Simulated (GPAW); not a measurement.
**V2N(OH)2 MXene monolayer: simulated STM images**

The cell holds 7 atoms: 2 H, 2 O, 2 V and 1 N. Its edges and angles: a = 3.007 Å, b = 3.007 Å, c = 22.409 Å, α = 90.0°, β = 90.0°, γ = 120.0°. Vacuum lies along c.

```xyz
7
Lattice="3.0074 0.0000 0.0000 -1.5037 2.6044 0.0000 0.0000 0.0000 22.4089" Properties=species:S:1:pos:R:3
H     0.0000    1.7363    8.0000
O     0.0000    1.7363    8.9753
V     1.5037    0.8681   10.2259
N     0.0000    0.0000   11.2045
V     0.0000    1.7363   12.1830
O     1.5037    0.8681   13.4336
H     1.5037    0.8681   14.4089
```

* method: GPAW, PAW setups; slab in vacuum (and 1 further level or step)
* program: GPAW 26.7.0
* settings of one run: mode pw, cutoff 500 eV, PBE, k mesh (12, 12), fermi-dirac smearing, smearing width 0.05 eV, nbands 160, dipole on, probe 5.8 Å, height 3.5 Å, vac 8 Å, STM (-1.5, 2) V, collinear spin, starting moments 0 0 2 0 2 0 0 μB
* cost: 3 runs, 65 min in all on 1 thread of Arm Neoverse V2, shared host (the runs of this entry)
* notes: One magnetic start was tried; another order may lie lower. The layer’s cell and atoms come from the relaxation; spin-orbit coupling and temperature are left out.
* work function, upper and lower face: 2.180 and 2.186 eV
* dipole along the normal: 1.7e-4 e Å, near the numerical noise
* corrugation at -1.5 V: 0.0184 Å
* corrugation at 2 V: 0.0298 Å

In GPAW's constant-current maps the tip height varies by under 0.05 Å at every bias shown (0.030 Å at most), which is near the numerical ripple of the maps: an s-wave tip would see an almost flat surface. Negative sample bias images filled states, positive bias empty ones. The images are of Tersoff-Hamann type: an s-wave tip, no tip-sample forces, heights closer than in a microscope.

[Logs are printed without paths, hosts, clocks, repeated set-up lines and the standing remarks that a program may print on its own settings, such as how far it seeks lower states.]

[Hosts, paths, dates, database ids (printed as entryN), source tags and the programs' standing remarks are cut or masked in the printed files.]
